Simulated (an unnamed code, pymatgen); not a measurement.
## Powder patterns of Mg₃ZnBr₂N₂ with pymatgen

Aim: the powder lines of Mg3ZnBr2N2, from the structure by a short script. A made-up structure: cell and coordinates come from a PBE relaxation of a made-up starting structure.

Library: pymatgen 2026.9.24; kinematic powder X-ray diffraction, neutral independent atoms without anomalous dispersion, Lorentz-polarisation factor of an unpolarised beam without monochromator.

## Run 1: X-rays of λ = 1.095 Å

File sample.cif:

```cif
data_sample
_cell_length_a 5.53150
_cell_length_b 3.38546
_cell_length_c 9.18821
_cell_angle_alpha 90.0000
_cell_angle_beta 96.2984
_cell_angle_gamma 90.0000
_space_group_name_H-M_alt 'Pm'
_space_group_IT_number 6
loop_
_space_group_symop_operation_xyz
  'x,y,z'
  'x,-y,z'
loop_
_atom_site_label
_atom_site_type_symbol
_atom_site_fract_x
_atom_site_fract_y
_atom_site_fract_z
_atom_site_occupancy
  Br1 Br 0.53795 0.500000 0.17794 1
  Br2 Br 0.95647 0.000000 0.83140 1
  Zn1 Zn 0.33640 0.500000 0.40939 1
  Mg1 Mg 0.17228 0.000000 0.59685 1
  Mg2 Mg 0.71968 0.500000 0.62528 1
  Mg3 Mg 0.78710 0.000000 0.37623 1
  N1 N 0.00113 0.500000 0.47928 1
  N2 N 0.51529 0.000000 0.52792 1
```

Contents of run.py:

```python
from pymatgen.analysis.diffraction.xrd import XRDCalculator
from pymatgen.io.cif import CifParser

s = CifParser("sample.cif", occupancy_tolerance=1.01).parse_structures(primitive=False)[0]
print(s.composition.formula, "|", len(s), "sites | density %.3f g/cm^3" % s.density)
calc = XRDCalculator(wavelength=1.095)
pat = calc.get_pattern(s, two_theta_range=(0, 25))
from math import pi
print("  2theta        Q        d        I  hkl")
for tt, d, i, hkls in zip(pat.x, pat.d_hkls, pat.y, pat.hkls):
    if i >= 1:
        print(f"{tt:8.3f} {2 * pi / d:8.4f} {d:8.4f} {i:8.2f}  " + " ".join("(" + " ".join(map(str, h["hkl"])) + ")x%d" % h["multiplicity"] for h in hkls))
```

```console
$ python run.py
```

```text
Mg3 Zn1 Br2 N2 | 8 sites | density 3.167 g/cm^3
  2theta        Q        d        I  hkl
   6.874   0.6880   9.1328    72.25  (0 0 1)x2
  11.430   1.1428   5.4981     2.52  (1 0 0)x2
  12.683   1.2676   4.9568    37.48  (1 0 -1)x2
  13.772   1.3760   4.5664     6.14  (0 0 2)x2
  13.985   1.3971   4.4974   100.00  (1 0 1)x2
  16.931   1.6895   3.7191    39.88  (1 0 -2)x2
  18.614   1.8559   3.3855     2.40  (0 1 0)x2
  18.884   1.8826   3.3375     3.68  (1 0 2)x2
  19.863   1.9793   3.1744    58.59  (0 1 1)x4
  20.722   2.0640   3.0443    17.07  (0 0 3)x2
  21.896   2.1796   2.8828    58.55  (1 1 0)x4
  22.581   2.2469   2.7964     1.70  (1 0 -3)x2
  22.976   2.2856   2.7491     5.31  (2 0 0)x2
  23.228   2.3104   2.7196    10.54  (0 1 2)x4
  23.260   2.3135   2.7159    10.50  (2 0 -1)x2
  23.357   2.3230   2.7048    15.27  (1 1 1)x4
  24.736   2.4581   2.5561     6.32  (2 0 1)x2
  24.822   2.4665   2.5475     1.22  (1 0 3)x2
```

Run time: 1 s on 4 threads of AMD EPYC 9B45 (Zen 5), with other jobs on the host, peak memory 0.18 GiB.

18 lines are printed; the strongest is 101 at 13.98° (d = 4.497 Å).

**Reading.** The cell of run 1 is monoclinic, Pm. In the true structure no condition holds for general hkl: the lattice is primitive. The space group sets no further condition on zones or rows. Absences alone leave P2, Pm and P2/m; intensities must choose among them.

[Logs are printed without paths, hosts, clocks, repeated set-up lines and the standing remarks that a program may print on its own settings, such as how far it seeks lower states.]

[A formula made up here can match a known compound.]
